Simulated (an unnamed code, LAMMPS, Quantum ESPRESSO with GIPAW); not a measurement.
# 29Si and 27Al NMR of a model of lanthanum aluminosilicate glass

Wanted: shifts and quadrupolar couplings for each kind of site, and the spectra that follow. The system is a lanthanum aluminosilicate glass of 37 atoms, Si5La4Al4CaO23.

### 1. A classical quench

A glass has no crystal structure to start from, so one is made by melting and cooling.

5 SiO2, 2 Al2O3 and 7 CaO are placed at random in a cube, melted at 3500 K and cooled at 20 K/ps under a pair potential with partial charges, then annealed from 600 K and put through a short minimisation. The parameters are a working set for making starting structures, not a validated force field for this composition.

glass.data

```
glass

39 atoms
4 atom types

0 8.0978 xlo xhi
0 8.0978 ylo yhi
0 8.0978 zlo zhi

Masses

1 28.085 # Si
2 26.982 # Al
3 40.078 # Ca
4 15.999 # O

Atoms # charge

1 1 2.4000 4.9885 5.4824 2.5525
2 1 2.4000 2.2952 1.6155 2.9480
3 1 2.4000 7.1546 0.9880 2.9094
4 1 2.4000 5.1373 0.8002 6.9621
5 1 2.4000 7.5586 4.3683 1.0206
6 2 1.8000 3.2712 2.2581 1.5636
7 2 1.8000 8.0436 1.0955 4.8653
8 2 1.8000 3.5491 6.9660 4.3159
9 2 1.8000 5.9786 6.1008 0.3524
10 3 1.2000 2.9479 3.0220 7.5434
11 3 1.2000 2.1509 8.0569 0.4203
12 3 1.2000 0.8386 7.7402 3.9158
13 3 1.2000 6.3082 4.2473 7.8078
14 3 1.2000 5.9568 2.7093 6.5105
15 3 1.2000 0.6958 1.0784 7.6416
16 3 1.2000 7.1715 1.4946 7.0941
17 4 -1.2000 5.6970 1.9435 2.0197
18 4 -1.2000 2.6433 4.3693 5.1516
19 4 -1.2000 4.0344 6.9617 6.1829
20 4 -1.2000 4.4816 3.5019 1.2551
21 4 -1.2000 2.7800 5.5018 3.4707
22 4 -1.2000 4.5810 8.0590 2.9748
23 4 -1.2000 6.2495 3.7289 2.0155
24 4 -1.2000 5.0000 2.0631 4.8043
[... 12 lines left out ...]
37 4 -1.2000 6.0078 2.5067 0.2385
38 4 -1.2000 2.1593 3.9323 1.6038
39 4 -1.2000 7.2937 7.5003 1.0377
```

in.glass

```
units metal
atom_style charge
boundary p p p
read_data glass.data
pair_style hybrid/overlay coul/dsf 0.25 8.0 pedone 5.5
pair_coeff * * coul/dsf
pair_coeff 1 1 pedone 0 1 1 20 # Si-Si
pair_coeff 1 2 pedone 0 1 1 20 # Si-Al
pair_coeff 1 3 pedone 0 1 1 20 # Si-Ca
pair_coeff 1 4 pedone 0.340554 2.0067 2.1 1 # Si-O
pair_coeff 2 2 pedone 0 1 1 20 # Al-Al
pair_coeff 2 3 pedone 0 1 1 20 # Al-Ca
pair_coeff 2 4 pedone 0.361581 1.900442 2.164818 0.9 # Al-O
pair_coeff 3 3 pedone 0 1 1 20 # Ca-Ca
pair_coeff 3 4 pedone 0.030211 2.241334 2.923245 5 # Ca-O
pair_coeff 4 4 pedone 0.042395 1.379316 3.618701 22 # O-O
neigh_modify every 1 delay 0 check yes one 4000
minimize 1e-6 1e-6 300 3000
reset_timestep 0
timestep 0.001
velocity all create 3500 4014 mom yes rot yes
thermo_style custom step temp pe press vol density
thermo 5000
fix 1 all nvt temp 3500 3500 0.1
run 20000
unfix 1
timestep 0.002
thermo 6666
dump 1 all custom 16000 quench.dump id type xs ys zs
dump_modify 1 sort id
fix 2 all nvt temp 3500 300 0.1
run 80000
unfix 2
undump 1
thermo 2500
fix 3 all npt temp 600 300 0.1 iso 1.0 1.0 1.0
run 15000
unfix 3
fix 4 all box/relax iso 0.0
minimize 1e-10 1e-8 2000 20000
write_dump all custom final.dump id type xs ys zs modify sort id
```

The run is started by

```console
lmp -in in.glass -log none -nocite
```

Numbers of over 12 decimals in the logs are rounded to 6 here.

The log of the run:

```text
LAMMPS
  orthogonal box = (0 0 0) to (8.0978 8.0978 8.0978)
  39 atoms
   Step          Temp          E_pair         E_mol          TotEng         Press
         0   0             -165.56029      0             -165.56029      568221.06
        84   0             -499.47695      0             -499.47695      1913.9648
84 steps with 39 atoms
Minimization stats:
  Stopping criterion = linesearch alpha is zero
  Energy initial, next-to-last, final =
     -165.560290007118  -499.476950791687  -499.476950791687
   Step          Temp          PotEng         Press          Volume        Density
         0   3500          -499.47695      36494.701      531.00809      2.8046607
      5000   3440.7337     -483.75475      83521.73       531.00809      2.8046607
     10000   3711.8104     -477.77741      44987.824      531.00809      2.8046607
     15000   4026.0905     -482.45927      70097.633      531.00809      2.8046607
     20000   3653.3194     -481.3299       95632.48       531.00809      2.8046607
20000 steps with 39 atoms
   Step          Temp          PotEng         Press          Volume        Density
     20000   3653.3194     -481.3299       95632.48       531.00809      2.8046607
     26664   2865.9924     -483.5728       51052.7        531.00809      2.8046607
     33330   3145.1054     -485.10166      65444.248      531.00809      2.8046607
     39996   2116.0009     -488.47514      51279.28       531.00809      2.8046607
     46662   2530.1521     -489.48615      3577.5455      531.00809      2.8046607
     53328   2186.1972     -487.46974     -25345.819      531.00809      2.8046607
     59994   2065.9608     -491.69128      43264.383      531.00809      2.8046607
     66660   1731.5836     -494.77432      27581.669      531.00809      2.8046607
     73326   1094.3102     -496.6131      -19756.032      531.00809      2.8046607
     79992   1064.2076     -496.44116      27531.759      531.00809      2.8046607
     86658   1228.1923     -498.9152       4642.3145      531.00809      2.8046607
     93324   423.78252     -501.82626     -10837.54       531.00809      2.8046607
     99990   314.82326     -502.71063     -3772.5734      531.00809      2.8046607
    100000   328.14774     -502.79533     -7801.4003      531.00809      2.8046607
80000 steps with 39 atoms
   Step          Temp          PotEng         Press          Volume        Density
    100000   328.14774     -502.79533     -7801.4003      531.00809      2.8046607
    102500   574.96164     -501.20166     -5375.1945      530.47004      2.8075054
    105000   526.88916     -501.91903      23216.19       515.52422      2.8888992
    107500   535.36363     -502.05721      2979.2092      523.60935      2.8442913
    110000   324.5126      -502.84107      8222.593       510.44509      2.9176449
    112500   370.50058     -503.00646     -7760.0508      520.11196      2.8634171
    115000   325.11492     -502.80679     -162.1936       525.55725      2.8337493
15000 steps with 39 atoms
WARNING: Energy due to 1 extra global DOFs will be included in minimizer energies
   Step          Temp          PotEng         Press          Volume        Density
    115000   325.11492     -502.80679     -162.1936       525.55725      2.8337493
    115139   325.11492     -504.34874      3342.6169      515.99383      2.88627
139 steps with 39 atoms
Minimization stats:
  Stopping criterion = energy tolerance
  Energy initial, next-to-last, final =
     -502.806788769209  -504.348739983765  -504.348740014757
```

After the quench: divalent ions replaced, three for two, by La3.

### 2. Relaxing the model

Shieldings move by ppm for hundredths of an ångström, so the atoms must first be relaxed by DFT. Cell and atoms are free.

This step: DFT, PBE, plane waves, PAW, scalar-relativistic, relaxation; PAW set soft_1 (unnamed code).

input.yaml

```yaml
crystal:
  lattice:
    - [8.100165832, 0.0, 0.0]
    - [0.0, 8.100165832, 0.0]
    - [0.0, 0.0, 8.100165832]
  atoms:
    - { symbol: Si, position: [0.51962, 0.401278, 0.094758] }
    - { symbol: Si, position: [0.166525, 0.906466, 0.858399] }
    - { symbol: Si, position: [0.916693, 0.99065, 0.391902] }
    - { symbol: Si, position: [0.268556, 0.391995, 0.559433] }
    - { symbol: Si, position: [0.372365, 0.012074, 0.53906] }
    - { symbol: La, position: [0.51408, 0.002934, 0.125063] }
    - { symbol: La, position: [0.244971, 0.700398, 0.226476] }
    - { symbol: La, position: [0.595949, 0.688052, 0.41174] }
    - { symbol: La, position: [0.826621, 0.734586, 0.075085] }
    - { symbol: Al, position: [0.608411, 0.530092, 0.745714] }
    - { symbol: Al, position: [0.985999, 0.390593, 0.286445] }
    - { symbol: Al, position: [0.170916, 0.298615, 0.929652] }
    - { symbol: Al, position: [0.718792, 0.929147, 0.719262] }
    - { symbol: Ca, position: [0.675059, 0.261046, 0.451003] }
    - { symbol: O, position: [0.452884, 0.508521, 0.240975] }
    - { symbol: O, position: [0.436525, 0.491121, 0.612623] }
    - { symbol: O, position: [0.30935, 0.851083, 0.986392] }
    - { symbol: O, position: [0.758129, 0.387057, 0.690808] }
    - { symbol: O, position: [0.02732, 0.766192, 0.858661] }
    - { symbol: O, position: [0.554906, 0.03671, 0.62095] }
    - { symbol: O, position: [0.159649, 0.384433, 0.729214] }
    - { symbol: O, position: [0.322476, 0.206486, 0.500317] }
    - { symbol: O, position: [0.102637, 0.091918, 0.913124] }
    - { symbol: O, position: [0.642496, 0.263501, 0.161004] }
    - { symbol: O, position: [0.044253, 0.862471, 0.327254] }
    - { symbol: O, position: [0.039437, 0.392208, 0.076951] }
    - { symbol: O, position: [0.612179, 0.519788, 0.96146] }
    - { symbol: O, position: [0.717153, 0.972342, 0.923141] }
    - { symbol: O, position: [0.828294, 0.529659, 0.332683] }
    - { symbol: O, position: [0.396615, 0.901054, 0.380341] }
    - { symbol: O, position: [0.252942, 0.93155, 0.675327] }
    - { symbol: O, position: [0.684727, 0.71949, 0.683181] }
    - { symbol: O, position: [0.148015, 0.472835, 0.422042] }
    - { symbol: O, position: [0.884669, 0.984148, 0.590757] }
    - { symbol: O, position: [0.374747, 0.30421, 0.995021] }
    - { symbol: O, position: [0.74391, 0.924824, 0.307618] }
    - { symbol: O, position: [0.95043, 0.18563, 0.351037] }
  symmetry: { detect: false }
kpoints:
  mp_grid: { grid: [2, 2, 2] }
scf:
  occupations: { method: fermi_dirac, width: 0.05 }
hamiltonian:
  xc: pbe
  pseudopotentials: { kind: paw, paw: { folder: soft_1 } }
output:
  forces: true
  stress: true
relax:
  f_tol: 0.04
  max_steps: 160
  escape_saddle: false
  cell: { stress_tol: 0.4, fix: [] }
```

The run is started by

```console
dft run input.yaml --threads 4 --pin off --max-ram 14336MiB --backend cpu --events-out ev --progress --plain --runs-dir out
```

The log of the run:

```text
Engine: dft, aarch64-unknown-linux-gnu
Pseudopotentials: kind: paw
Pseudopotential: Si, paw, valence charge 4, recommended cutoff 420 eV (normal), soft_1/Si.paw
Pseudopotential: La, paw, valence charge 11, recommended cutoff 420 eV (normal), soft_1/La.paw
Pseudopotential: Al, paw, valence charge 3, recommended cutoff 420 eV (normal), soft_1/Al.paw
Pseudopotential: Ca, paw, valence charge 10, recommended cutoff 420 eV (normal), soft_1/Ca.paw
Pseudopotential: O, paw, valence charge 6, recommended cutoff 420 eV (normal), soft_1/O.paw
Functional definition: PBE
  parameter kappa = 0.804
  parameter beta = 0.066725
  exchange = pbe_x(kappa = kappa, mu = beta*pi^2/3)
  correlation = pbe_c(beta = beta)
Crystal: 37 atoms, lattice volume = 531.474 Å³
Basis set: ecut = 420 eV, 10395 PW (Γ), exchange–correlation on 120×120×120 points (8 copies of the dense FFT grid, shifted against one another)
Bands: 149, of which v1, the nominal top of the filled ones, is band 112 counted from 1 (111 counted from 0)
Symmetry: 1 space group operations
k-points: 8
Non-local potential: Si, projectors of the file, l = 0: 2, l = 1: 2, l = 2: 1
Non-local potential: La, projectors of the file, l = 0: 3, l = 1: 2, l = 2: 2, l = 3: 3
Non-local potential: Al, projectors of the file, l = 0: 2, l = 1: 2, l = 2: 1
Non-local potential: Ca, projectors of the file, l = 0: 3, l = 1: 2, l = 2: 2
Non-local potential: O, projectors of the file, l = 0: 2, l = 1: 2, l = 2: 1
PAW form: soft (Blöchl's): semilocal exchange-correlation on the pseudo side does not see the compensation charge
PAW one-centre angular grid: Si, 110 points (default); XC on 64 Gauss nodes
PAW one-centre angular grid: La, 590 points (default); XC on 64 Gauss nodes
PAW one-centre angular grid: Al, 110 points (default); XC on 64 Gauss nodes
PAW one-centre angular grid: Ca, 110 points (default); XC on 64 Gauss nodes
PAW one-centre angular grid: O, 110 points (default); XC on 64 Gauss nodes
Initial density: superposition of atomic densities (chi_scale 0.1, normalization cell, long waves kept (reshape's long-wave potential 0.72 eV rms))
Initial wavefunctions: pseudopotential atomic-orbital guess
Functional: x = pbe(κ = 0.804, μ = 0.219515), c = pbe(β = 0.066725)
SCF iter   1: F=—  HF=-45304.162927 eV  |F-HF|=—  |Δ(HF+E_count)|=         —  Δρ=4.94e-1  dr2=3.18e3  ethr=3.10e-3  ⟨swp⟩=8.2  Hψ=5584  notcnv=0  defer=13
preconditioner: auto → LDOS  [metal: Δε(μ)=0.005 eV  Ē_g=9.383 eV  σ=0.050 eV  W_gap=0.03  n_scr=122 (ndim 8)  ℏωp=23.6 eV  f_vac=0.026  D(μ)=57.06/eV (n_scr^D=750)  β→1.0]
SCF iter   2: F=—  HF=-45281.883734 eV  |F-HF|=—  |Δ(HF+E_count)|=    2.23e1  Δρ=1.99e-1  dr2=1.23e2  ethr=3.10e-3  ⟨swp⟩=11.1  Hψ=4901  notcnv=0  defer=40
SCF iter   3: F=—  HF=-45250.295765 eV  |F-HF|=—  |Δ(HF+E_count)|=    3.16e1  Δρ=8.22e-2  dr2=1.94e1  ethr=3.10e-3  ⟨swp⟩=8.6  Hψ=3567  notcnv=0  defer=163
SCF iter   4: F=—  HF=-45249.634781 eV  |F-HF|=—  |Δ(HF+E_count)|=   6.61e-1  Δρ=1.06e-1  dr2=1.21e2  ethr=3.10e-3  ⟨swp⟩=6.2  Hψ=2597  notcnv=0  defer=213  recentre
SCF iter   5: F=—  HF=-45244.520007 eV  |F-HF|=—  |Δ(HF+E_count)|=    5.11e0  Δρ=3.00e-2  dr2=2.96e0  ethr=3.10e-3  ⟨swp⟩=7.4  Hψ=3201  notcnv=0  defer=51
SCF iter   6: F=—  HF=-45244.183847 eV  |F-HF|=—  |Δ(HF+E_count)|=   3.36e-1  Δρ=1.81e-2  dr2=1.45e0  ethr=1.32e-3  ⟨swp⟩=4.0  Hψ=2313  notcnv=0  defer=240
SCF iter   7: F=—  HF=-45243.903132 eV  |F-HF|=—  |Δ(HF+E_count)|=   2.81e-1  Δρ=6.09e-3  dr2=2.10e-1  ethr=6.49e-4  ⟨swp⟩=4.9  Hψ=1896  notcnv=0  defer=240
SCF iter   8: F=—  HF=-45243.880033 eV  |F-HF|=—  |Δ(HF+E_count)|=   2.31e-2  Δρ=2.42e-3  dr2=4.14e-2  ethr=9.37e-5  ⟨swp⟩=6.0  Hψ=2484  notcnv=0  defer=220
SCF iter   9: F=—  HF=-45243.878226 eV  |F-HF|=—  |Δ(HF+E_count)|=   1.81e-3  Δρ=1.78e-3  dr2=2.50e-2  ethr=1.85e-5  ⟨swp⟩=4.0  Hψ=1958  notcnv=0  defer=220
[...]
Harris-Foulkes:  -45252.488338 eV  (|F-HF|=3.85e-9)
Internal energy: -45252.488338 eV  (E = F + TS)
E sigma→0 (E₀):  -45252.488338 eV
Fermi energy:    6.093439 eV
--- Per-component energies (eV) ---
  E_band       = -980.879552
  E_kinetic    = 5244.328980
  E_local      = -14007.439627  (includes V_loc(G=0)·N_el)
  E_nonlocal   = 1791.338638
  E_hartree    = 5305.128428
  E_xc         = -2798.338606
  E_vxc        = -3219.593835  (∫ρ·V_xc dr)
  E_paw        = -30723.265526  (= ΣΔE_a)
  E_vpaw       = -1399.790732  (= ΣTr[D̂ρ^β])
  E_aug_tail   = 0.018252  (compensation charges beyond the density's cutoff)
  E_ewald      = -10064.258875
  E_smearing   = -0.000000  (= −TS)
  E_closure    = 0.000000  (closes the sum)
  Σ components = -45252.488338   (vs F -45252.488338, Δ=0.00e0)
--- Forces (eV/Å), atoms counted from 1 ---
  atom   1  Si    -0.00556098     0.00013602    -0.00372460
  atom   2  Si    -0.00698380     0.00973066    -0.00602268
  atom   3  Si     0.01404533    -0.00882509     0.00774677
  atom   4  Si     0.00055854     0.00889196    -0.00743865
  atom   5  Si    -0.00358306     0.00733831    -0.01328216
  atom   6  La     0.00766106    -0.00683263    -0.01107706
  atom   7  La     0.00068737     0.01816563     0.00495837
  atom   8  La     0.00261047     0.01494833    -0.01552080
  atom   9  La    -0.00125114     0.00141867    -0.00088444
  atom  10  Al     0.00806808    -0.00113570     0.00585154
  atom  11  Al     0.00332458    -0.00083680     0.02015998
  atom  12  Al     0.01292453    -0.01153561     0.00158090
  atom  13  Al     0.00519479     0.00333470     0.01842665
  atom  14  Ca     0.00248753     0.00035822     0.00125208
[...]
atom  33  O     -0.00330974    -0.00525987     0.00035616
  atom  34  O      0.00255022     0.00307667    -0.00810092
  atom  35  O     -0.00770607     0.00840163    -0.00145468
  atom  36  O     -0.01118577    -0.00262676    -0.00245010
  atom  37  O     -0.00269488     0.00375120    -0.00457938
  max |Σ_I F_I| component: 1.33e-5 eV/Å
--- Stress (GPa, compression-positive) ---
        0.039728      -0.032688      -0.033872
       -0.032691      -0.021606       0.010521
       -0.033868       0.010525      -0.008091
  P = ⅓ Tr σ = 0.0033 GPa (0.033 kbar)
--- Relaxed structure (36 steps of the walk, 31 accepted, 2 SCFs on fresh bases) ---
  F+E_penalty+E_count = -45252.48833762 eV   max|allowed force component| = 2.802e-2 eV/Å   (the final SCF, on the basis selected at the relaxed cell)
  cell:  # Å, volume = 580.7952 Å³
    - [8.665908, -0.096030, -0.341666]
    - [-0.096030, 8.268511, 0.361275]
    - [-0.341666, 0.361275, 8.135506]
  atoms:
    - { symbol: Si, position: [0.502834, 0.427120, 0.070270] }
    - { symbol: Si, position: [0.211583, 0.924765, 0.936876] }
    - { symbol: Si, position: [0.893214, 0.995052, 0.397499] }
    - { symbol: Si, position: [0.237428, 0.390586, 0.577207] }
    - { symbol: Si, position: [0.366084, 0.016636, 0.617408] }
    - { symbol: La, position: [0.599415, 0.049276, 0.040783] }
    - { symbol: La, position: [0.238074, 0.743943, 0.299241] }
    - { symbol: La, position: [0.696671, 0.642616, 0.361602] }
    - { symbol: La, position: [0.892945, 0.615687, -0.063050] }
    - { symbol: Al, position: [0.565501, 0.525375, 0.693117] }
    - { symbol: Al, position: [0.999670, 0.371423, 0.256490] }
    - { symbol: Al, position: [0.161946, 0.293083, 0.923521] }
    - { symbol: Al, position: [0.707167, 0.903981, 0.716021] }
    - { symbol: Ca, position: [0.634335, 0.194100, 0.452940] }
    - { symbol: O, position: [0.472729, 0.576365, 0.183111] }
    - { symbol: O, position: [0.373682, 0.530635, 0.600345] }
    - { symbol: O, position: [0.365261, 0.924172, 1.071095] }
    - { symbol: O, position: [0.669240, 0.421613, 0.559511] }
    - { symbol: O, position: [0.115691, 0.763525, 1.006845] }
    - { symbol: O, position: [0.545476, 0.038142, 0.709942] }
    - { symbol: O, position: [0.119778, 0.389348, 0.721937] }
    - { symbol: O, position: [0.315758, 0.208811, 0.574931] }
    - { symbol: O, position: [0.115402, 0.087791, 0.934904] }
    - { symbol: O, position: [0.605487, 0.287575, 0.184625] }
    - { symbol: O, position: [0.018567, 0.856798, 0.386310] }
    - { symbol: O, position: [0.042534, 0.384327, 0.048997] }
    - { symbol: O, position: [0.608971, 0.487639, 0.910560] }
    - { symbol: O, position: [0.762928, 0.870520, 0.927279] }
[...]
- { symbol: O, position: [0.152578, 0.445664, 0.392763] }
    - { symbol: O, position: [0.832504, 1.008875, 0.584045] }
    - { symbol: O, position: [0.358710, 0.325947, 0.985466] }
    - { symbol: O, position: [0.725387, 0.944342, 0.293436] }
    - { symbol: O, position: [0.929953, 0.183468, 0.334046] }
[key lines of the parts left out:]
SCF converged after 4 iterations
Free energy (F): -45252.488338 eV
```

Wall time 9.1 min (4 threads of Arm Neoverse V1, shared host); peak memory 2.2 GiB.

Relaxation path (22 of 38):

```tsv
step	energy less that of the first step (eV)	largest force component (eV/Å)	pressure (GPa)	volume (Å³)
1	0.0000	4.3320	5.99	531.47
3	-5.7323	1.4734	1.46	552.08
5	-6.7981	0.7051	-0.87	572.57
6	-7.0520	0.5066	-0.56	573.48
8	-7.4594	0.3042	-0.28	576.33
10	-7.5196	0.2453	0.17	572.47
12	-7.5829	0.2976	-0.22	571.78
13	-7.6059	0.1890	-0.14	570.91
15	-7.7523	0.2915	-0.20	571.56
17	-8.0223	0.2458	-0.01	575.05
19	-8.0681	0.1428	0.02	575.06
20	-8.1162	0.1376	0.07	575.46
22	-8.1897	0.3758	-0.64	575.58
24	-8.2893	0.3722	0.18	573.83
26	-8.3266	0.1243	0.25	573.79
27	-8.3060	0.2934	-0.17	576.61
29	-8.3422	0.0526	-0.02	574.34
31	-8.3434	0.0367	0.01	574.17
33	-8.5893	0.0918	-0.11	580.15
34	-8.5967	0.1299	0.00	580.00
36	-8.5981	0.1086	0.01	581.01
38*	-8.6148	0.0280	0.00	580.80
```

Relaxation steps marked * repeat the geometry before them on a plane-wave basis chosen anew for their cell, so energy and pressure can jump there. Other such steps can lie between the rows shown. Relaxation steps 9, 18, 25, 27, 36 were tried and not accepted.

```tsv
cell as run	before	after	change
a (Å)	8.100	8.673	+7.1 %
b (Å)	8.100	8.277	+2.2 %
c (Å)	8.100	8.151	+0.6 %
α (°)	90.00	84.93	-5.6 %
β (°)	90.00	94.69	+5.2 %
γ (°)	90.00	91.40	+1.6 %
volume (Å³/atom)	14.36	15.70	+9.3 %
```

The atoms that moved most (Å, as changes of fractional coordinates times the final cell):

```tsv
atom	dx	dy	dz	length
La9	0.633	-1.039	-1.189	1.702
O19	0.715	0.023	1.174	1.375
O18	-0.729	0.247	-1.025	1.282
La6	0.764	0.345	-0.698	1.091
La8	0.894	-0.403	-0.459	1.083
O17	0.449	0.630	0.696	1.040
O29	0.442	0.059	-0.934	1.035
O28	0.405	-0.845	-0.019	0.937
```

Final coordinates:

```xyz
37
Lattice="8.6659 -0.0960 -0.3417 -0.0960 8.2685 0.3613 -0.3417 0.3613 8.1355" Properties=species:S:1:pos:R:3 pbc="T T T"
Si    4.2925    3.5087    0.5542
Si    1.4247    7.9646    7.8838
Si    7.5091    8.2854    3.2882
Si    1.8228    3.4153    4.7559
Si    2.9599    0.3255    4.9039
La    5.1758    0.3646    0.1448
La    1.8894    6.2365    2.6219
La    5.8520    5.3772    2.9359
La    7.7006    4.9823   -0.5956
Al    4.6133    4.5402    5.6355
Al    8.5398    3.0678    1.8793
Al    1.0597    2.7414    7.5639
Al    5.7968    7.6653    5.9102
Ca    5.3237    1.7076    3.5383
O     3.9787    4.7864    1.5364
O     2.9822    4.5686    4.9481
O     2.7106    7.9934    8.9230
O     5.5679    3.6240    4.4756
O     0.5852    6.6659    8.4275
O     4.4808    0.5195    5.6031
O     0.7539    3.4686    5.9731
O     2.5198    1.9039    4.6449
O     0.6722    1.0526    7.5982
O     5.1564    2.3864    1.3990
O    -0.0534    7.2222    3.4460
O     0.3149    3.1914    0.5229
O     4.9194    4.3025    7.3760
O     6.2110    7.4596    7.5977
O     7.4555    4.4795    1.6813
O     3.0759    7.8392    3.8581
O     1.9323    7.7631    6.3142
O     5.5187    6.0527    5.3145
O     1.1452    3.8122    3.3042
O     6.9180    8.4729    4.8315
O     2.7405    3.0167    8.0125
O     6.0952    7.8447    2.4806
O     7.9271    1.5484    2.4662
```

(Continued in part 2 of 3.)

[Banner, clock, file and message-heading lines were taken out of the pw.x and gipaw.x logs.]

[Logs are printed without paths, hosts, clocks, repeated set-up lines and the standing remarks that a program may print on its own settings, such as how far it seeks lower states.]

[Hosts, paths, dates, database ids (printed as entryN), source tags and the programs' standing remarks are cut or masked in the printed files.]

[Where a shifted k mesh is named, it is that of the shielding runs; field gradients and relaxations by the unnamed code can have run on the unshifted mesh.]

[This study's Quantum ESPRESSO runs used a patched development version (8.0dev).]
